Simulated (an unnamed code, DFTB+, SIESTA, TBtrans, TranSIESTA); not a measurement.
# Green-function transport: 1,2-ethanediamine between two Ag chains (relaxed at zero bias, lead layers held), part 3 of 5

Which level of theory is enough for the transmission of 1,2-ethanediamine between two Ag chains (relaxed at zero bias, lead layers held)? The current runs along the third cell vector; the first and last atoms are layers of the leads.

SIESTA 5.4.2, the unnamed code, TranSIESTA 5.4.2, TBtrans 5.4.2 and DFTB+ 25.1; PBE, numerical atomic orbitals (DZP), PseudoDojo norm-conserving files converted to PSML; other levels are named step by step (the session's first sound run).

So far, transmission at the Fermi level: step 3 (the same cell by plane waves) 0.0162.

### 5. The junction at zero bias, case PBE, DZP

This step: PBE, numerical atomic orbitals (DZP), PseudoDojo norm-conserving files converted to PSML; open system by non-equilibrium Green functions (TranSIESTA 5.4.2).

System of this step: 1,2-ethanediamine between two Ag chains as built, then relaxed. The cell holds 22 atoms: 10 Ag, 2 N, 8 H and 2 C. Its edges and angles: a = 9.000 Å, b = 9.000 Å, c = 31.655 Å, α = 90.0°, β = 90.0°, γ = 90.0°. Regions: left electrode layer, 3 atoms (3 Ag); scattering region, 16 atoms (4 Ag, 2 N, 8 H and 2 C); right electrode layer, 3 atoms (3 Ag). Vacuum lies along a and b. The structure's axis is c.

Now the junction itself. A periodic cycle gives a start, then the density is found from Green functions with open boundaries, summed on a complex contour that starts below the deepest valence shell.

The input, DEV.fdf:

```
SystemLabel DEV
NumberOfAtoms 22
NumberOfSpecies 4
%block ChemicalSpeciesLabel
  1 47 Ag
  2 7 N
  3 1 H
  4 6 C
%endblock ChemicalSpeciesLabel
LatticeConstant 1.0 Ang
%block LatticeVectors
  9.000000 0.000000 0.000000
  0.000000 9.000000 0.000000
  0.000000 0.000000 31.654502
%endblock LatticeVectors
AtomicCoordinatesFormat Ang
%block AtomicCoordinatesAndAtomicSpecies
  4.500000 4.500000 1.330000 1
  4.500000 4.500000 3.990000 1
  4.500000 4.500000 6.650000 1
  4.502420 4.500000 9.234335 1
  4.559561 4.499999 11.763084 1
  3.937212 4.500360 13.990279 2
  3.316960 5.327979 14.024063 3
  3.316755 3.671692 14.024108 3
  5.525519 5.395346 15.062172 3
  5.525496 3.604738 15.062209 3
  4.859646 4.499896 15.144773 4
  4.140353 4.500025 16.509727 4
  3.474489 3.604722 16.592305 3
  3.474510 5.395324 16.592314 3
  5.683152 3.671843 17.630412 3
  5.683124 5.328111 17.630429 3
  5.062810 4.500063 17.664229 2
  4.440439 4.500000 19.891420 1
  4.497580 4.500000 22.420167 1
  4.500000 4.500000 25.004502 1
  4.500000 4.500000 27.664502 1
  4.500000 4.500000 30.324502 1
%endblock AtomicCoordinatesAndAtomicSpecies
XC.Functional GGA
XC.Authors PBE
PAO.BasisSize DZP
PAO.EnergyShift 0.01 Ry
PAO.SplitNorm 0.15
Mesh.Cutoff 300 Ry
ElectronicTemperature 300 K
Spin non-polarized
MaxSCFIterations 200
SCF.MustConverge true
SCF.DM.Tolerance 0.002
SCF.H.Tolerance 0.03 eV
TS.SCF.DM.Tolerance 0.0001
TS.SCF.H.Tolerance 2.205e-04 Ry
SCF.Mixer.Method Pulay
SCF.Mixer.Weight 0.1
SCF.Mixer.History 10
WriteMullikenPop 1
%block kgrid.MonkhorstPack
  1 0 0 0.0
  0 1 0 0.0
  0 0 5 0.0
%endblock kgrid.MonkhorstPack
%block TS.Elecs
  Left
  Right
%endblock TS.Elecs
%block TS.Elec.Left
  HS ELEC.TSHS
  DM-init bulk
  chemical-potential Left
  semi-inf-direction -A3
  electrode-position 1
  bulk true
  Eta 0.0001 eV
  Out-of-core true
  tbt.Out-of-core false
%endblock TS.Elec.Left
%block TS.Elec.Right
  HS ELEC.TSHS
  DM-init bulk
  chemical-potential Right
  semi-inf-direction +A3
  electrode-position end -1
  bulk true
  Eta 0.0001 eV
  Out-of-core true
  tbt.Out-of-core false
%endblock TS.Elec.Right
%block TS.ChemPots
  Left
  Right
%endblock TS.ChemPots
%block TS.ChemPot.Left
  mu V/2
  contour.eq
    begin
      C-Left
      T-Left
    end
%endblock TS.ChemPot.Left
%block TS.Contour.C-Left
  part circle
  from -110.0 eV + V/2 to -10 kT + V/2
  points 40
  method g-legendre
%endblock TS.Contour.C-Left
%block TS.Contour.T-Left
  part tail
  from prev to inf
  points 10
  method g-fermi
%endblock TS.Contour.T-Left
%block TS.ChemPot.Right
  mu -V/2
  contour.eq
    begin
      C-Right
      T-Right
    end
%endblock TS.ChemPot.Right
%block TS.Contour.C-Right
  part circle
  from -110.0 eV - V/2 to -10 kT - V/2
  points 40
  method g-legendre
%endblock TS.Contour.C-Right
%block TS.Contour.T-Right
  part tail
  from prev to inf
  points 10
  method g-fermi
%endblock TS.Contour.T-Right
TS.Elecs.Neglect.Principal true
TS.Contours.Eq.Pole 2.5 eV
%block TS.Contours.nEq
  neq
%endblock TS.Contours.nEq
%block TS.Contour.nEq.neq
  part line
  from -|V|/2 - 5 kT to |V|/2 + 5 kT
  delta 0.02 eV
  method mid-rule
%endblock TS.Contour.nEq.neq
SaveElectrostaticPotential true
DM.UseSaveDM true
SolutionMethod transiesta
TS.Voltage 0 eV
TS.SCF.dQ.Converge false
TS.Contours.nEq.Eta 0.005 eV
```

The run is started by

```
OMP_NUM_THREADS=1 mpirun -n 2 siesta DEV.fdf > dzp.scf0.out
```

The log of the run:

```text
[set-up: chosen lines alone; mixer, timer, moment and ruler lines and repeats of a warning are left out throughout]
                           *  WELCOME TO SIESTA  *
reinit: Reading from file DEV.fdf
reinit: System Label: DEV
Semicore shell(s) with  8 electrons included in the valence for Ag
# WARNING: This information might be incomplete!
siesta: System type = chain
initatomlists: Number of atoms, orbitals, and projectors:     22   282   252
redata: Spin configuration                          = none
redata: Mesh Cutoff                                 =   300.0000 Ry
redata: Max. number of SCF Iter                     =      200
Total number of electrons:   216.000000
siesta: k-grid: Number of k-points = 3
ts: Voltage                                         =    0.0000 Volts
ts: Electronic temperature                          =  300.000000 K
ts: Solution method                                 =    BTD
ts:           >> Electrodes <<
ts: >> Left
ts:   Semi-infinite direction for electrode         = negative wrt. E3
ts:   Chemical shift                                =    0.000000 eV
ts:   Electronic temperature                        =  300.000000 K
ts:   Bulk H, S in electrode region                 =    T
ts: >> Right
ts:   Semi-infinite direction for electrode         = positive wrt. E3
ts:   Chemical shift                                =    0.000000 eV
ts:   Electronic temperature                        =  300.000000 K
ts:   Bulk H, S in electrode region                 =    T
ts:            >> Residual contour <<
ts:    Number of poles                              =   16
ts:          >> Equilibrium contour <<
 Left principal cell is perfect!
 Right principal cell is perfect!
Attempting to read DM, EDM from TSDE file... Failed...
Attempting to read DM from file... Failed...
transiesta: Initialization run using siesta
InitMesh: MESH = 96 x 96 x 360 = 3317760
InitMesh: Mesh cutoff (required, used) =   300.000   314.456 Ry
[...]
iscf     Eharris(eV)        E_KS(eV)     FreeEng(eV)     dDmax    Ef(eV) dHmax(eV)
   scf:    1   -43043.632397   -43121.970645   -43122.047337  1.840483 -2.108617 17.130666
   scf:    2   -43179.443948   -43154.535711   -43154.536043  0.997614 -3.063354 12.859051
   scf:    3   -43171.695466   -43164.789709   -43164.789757  0.458329 -3.774511  4.724177
   scf:    4   -43168.299306   -43166.729247   -43166.729297  0.125380 -3.932877  2.584989
   scf:    5   -43167.916180   -43167.445588   -43167.445647  0.102051 -4.046868  0.798491
   scf:    6   -43167.543438   -43167.549115   -43167.549209  0.068051 -4.172993  0.419331
   scf:    7   -43167.578645   -43167.568256   -43167.568343  0.017585 -4.161168  0.134631
   scf:    8   -43167.574360   -43167.571835   -43167.571924  0.015803 -4.170079  0.034798
   scf:    9   -43167.572474   -43167.572219   -43167.572308  0.002729 -4.170427  0.037239
   scf:   10   -43167.572400   -43167.572377   -43167.572464  0.001867 -4.177711  0.032909
   scf:   11   -43167.572434   -43167.572421   -43167.572509  0.001304 -4.181466  0.030508
   scf:   12   -43167.572371   -43167.572425   -43167.572514  0.001310 -4.181326  0.014970
SCF Convergence by DM+H criterion
max |DM_out - DM_in|         :     0.0013104405
max |H_out - H_in|      (eV) :     0.0149700348
SCF cycle converged after 12 iterations
[...]
*  WELCOME TO TRANSIESTA  *
[...]
transiesta: Initializing bulk DM in electrodes.
[...]
transiesta: Charge distribution, target =    216.00000
Total charge                  [Q]  :    215.90461
Device                        [D]  :    101.63003
Left                          [E1] :    56.64804
Left                 / device [C1] :     0.31327
Right                         [E2] :    56.64804
Right                / device [C2] :     0.31327
Other                         [O]  :      0.35196
Excess charge                [dQ]  : -9.53875E-02
ts-q:         D        E1        C1        E2        C2         dQ
ts-q:   101.855    56.648     0.331    56.648     0.331  0.165E+00
[...]
iscf     Eharris(eV)        E_KS(eV)     FreeEng(eV)     dDmax    Ef(eV) dHmax(eV)
ts-scf:    1   -51568.545696   -51565.188298   -51565.188298  0.101670 -4.181326  1.235662
ts-q:   101.772    56.648     0.318    56.648     0.318  0.560E-01
ts-scf:    2   -51563.297080   -51564.280760   -51564.280760  0.027865 -4.181326  0.611872
ts-q:   101.696    56.648     0.303    56.648     0.303 -0.497E-01
ts-scf:    3   -51562.080700   -51563.223873   -51563.223873  0.025281 -4.181326  0.123554
ts-q:   101.690    56.648     0.302    56.648     0.302 -0.591E-01
ts-scf:    4   -51562.958953   -51563.094695   -51563.094695  0.003633 -4.181326  0.100312
ts-q:   101.683    56.648     0.302    56.648     0.302 -0.654E-01
ts-scf:    5   -51562.801360   -51562.950495   -51562.950495  0.008527 -4.181326  0.037792
ts-q:   101.669    56.648     0.303    56.648     0.303 -0.760E-01
ts-scf:    6   -51562.840588   -51562.899341   -51562.899341  0.006288 -4.181326  0.053731
ts-q:   101.681    56.648     0.304    56.648     0.304 -0.621E-01
ts-scf:    7   -51563.147448   -51563.018793   -51563.018793  0.005209 -4.181326  0.027708
ts-q:   101.678    56.648     0.304    56.648     0.304 -0.671E-01
ts-scf:    8   -51562.906472   -51562.964362   -51562.964362  0.001191 -4.181326  0.011453
ts-q:   101.677    56.648     0.304    56.648     0.304 -0.664E-01
ts-scf:    9   -51563.006492   -51562.985194   -51562.985194  0.000946 -4.181326  0.006757
ts-q:   101.677    56.648     0.304    56.648     0.304 -0.673E-01
ts-scf:   10   -51562.953548   -51562.969672   -51562.969672  0.000480 -4.181326  0.002108
ts-q:   101.677    56.648     0.304    56.648     0.304 -0.672E-01
ts-scf:   11   -51562.971469   -51562.970548   -51562.970548  0.000073 -4.181326  0.001891
SCF Convergence by DM+H criterion
max |DM_out - DM_in|         :     0.0000727149
max |H_out - H_in|      (eV) :     0.0018908353
     Q(TS) - Q(dev)          :    -0.0672408404
SCF cycle converged after 11 iterations
[...]
siesta: E_KS(eV) =           -43168.7193
[...]
Max    1.397019    constrained
[...]
Max    1.397019    constrained
[...]
transiesta: Charge distribution, target =    216.00000
Total charge                  [Q]  :    215.93276
Device                        [D]  :    101.67735
Left                          [E1] :    56.64804
Left                 / device [C1] :     0.30368
Right                         [E2] :    56.64804
Right                / device [C2] :     0.30368
Other                         [O]  :      0.35196
Excess charge                [dQ]  : -6.72408E-02
[...]
siesta: Final energy (eV):
siesta:  Band Struct. =   -6464.245346
siesta:       Kinetic =   15256.123740
siesta:       Hartree =   33273.704348
siesta:         Edftu =       0.000000
siesta:       Eso     =       0.000000
siesta:    Ext. field =       0.000000
siesta:         Exch. =   -6302.265824
siesta:         Corr. =    -363.308906
siesta:     Bulk bias =       0.000000
siesta:   Exch.-corr. =   -6665.574730
siesta:  Ion-electron =  -82579.093565
siesta:       Ion-ion =   -2453.879084
siesta:       Ekinion =       0.000000
siesta: D3 dispersion =       0.000000
siesta:         Total =  -43168.719291
ts:         E-dN  =       0.000000
ts:     Band Stru =   -2834.264829
ts:       Kinetic =    6536.259557
ts:      Ion-elec =  -82253.480639
ts:         Total =  -51562.970548
siesta:         Fermi =      -4.181326
siesta: Atomic forces (eV/Ang):
siesta:      1   -0.000010    0.000000    0.000498
siesta:      2   -0.001795    0.000001    0.201966
siesta:      3    0.022275   -0.000009    0.689364
siesta:      4   -0.001920   -0.000018   -1.397003
siesta:      5    0.003276    0.000089    0.010194
siesta:      6   -0.012062   -0.035883   -0.040331
siesta:      7   -0.037598    0.026949   -0.033915
siesta:      8   -0.016128    0.004897   -0.037626
siesta:      9   -0.019026   -0.008111   -0.029795
siesta:     10   -0.016425    0.001649   -0.032141
siesta:     11   -0.024663    0.011332   -0.014938
siesta:     12    0.025286   -0.000812    0.015269
siesta:     13    0.017632    0.004870    0.031379
siesta:     14    0.017588   -0.004568    0.030655
siesta:     15    0.025645   -0.009134    0.036055
siesta:     16    0.029194    0.014236    0.035481
siesta:     17    0.010540   -0.005595    0.039981
siesta:     18   -0.003265    0.000014   -0.010220
siesta:     19    0.001919   -0.000003    1.397019
siesta:     20   -0.022276   -0.000001   -0.689366
siesta:     21    0.001795    0.000000   -0.201963
siesta:     22    0.000010    0.000000   -0.000499
siesta: ----------------------------------------
siesta:    Tot   -0.000008   -0.000098    0.000063
[...]
WARNING: BASIS_ENTHALPY and BASIS_HARRIS_ENTHALPY files are deprecated. They will be removed in future releases.
[...]
Mulliken Atomic Populations:
Atom #   charge [q] valence [e]  Species
     1     0.000000   19.000000  Ag
     2    -0.001577   19.001577  Ag
     3     0.025715   18.974285  Ag
     4    -0.129951   19.129951  Ag
     5    -0.034283   19.034283  Ag
     6     0.329826    4.670174  N
     7    -0.099324    1.099324  H
     8    -0.099048    1.099048  H
     9    -0.159171    1.159171  H
    10    -0.159197    1.159197  H
    11     0.360628    3.639372  C
    12     0.360639    3.639361  C
    13    -0.159189    1.159189  H
    14    -0.159181    1.159181  H
    15    -0.099174    1.099174  H
    16    -0.099216    1.099216  H
    17     0.329836    4.670164  N
    18    -0.034282   19.034282  Ag
    19    -0.129950   19.129950  Ag
    20     0.025715   18.974285  Ag
    21    -0.001577   19.001577  Ag
    22    -0.000000   19.000000  Ag
--------------------
 Total     0.067241
[...]
dhscf: Vacuum level (max, mean) =    0.053040   -0.577566 eV
[...]
Job completed
Job completed
```

Numbers from this step:

- orbitals: 282
- excess charge of the open region: -0.0672 e

The open region is not held to a fixed charge; it ends 0.067 electron under neutrality, which can shift levels.

[end of part 3 of 5]

[Logs are printed without paths, hosts, clocks, repeated set-up lines and the standing remarks that a program may print on its own settings, such as how far it seeks lower states.]

[Hosts, paths, dates, database ids (printed as entryN), source tags and the programs' standing remarks are cut or masked in the printed files.]

[The hand estimate by Mott's formula is printed only where it lies within 25 % of the full integral.]
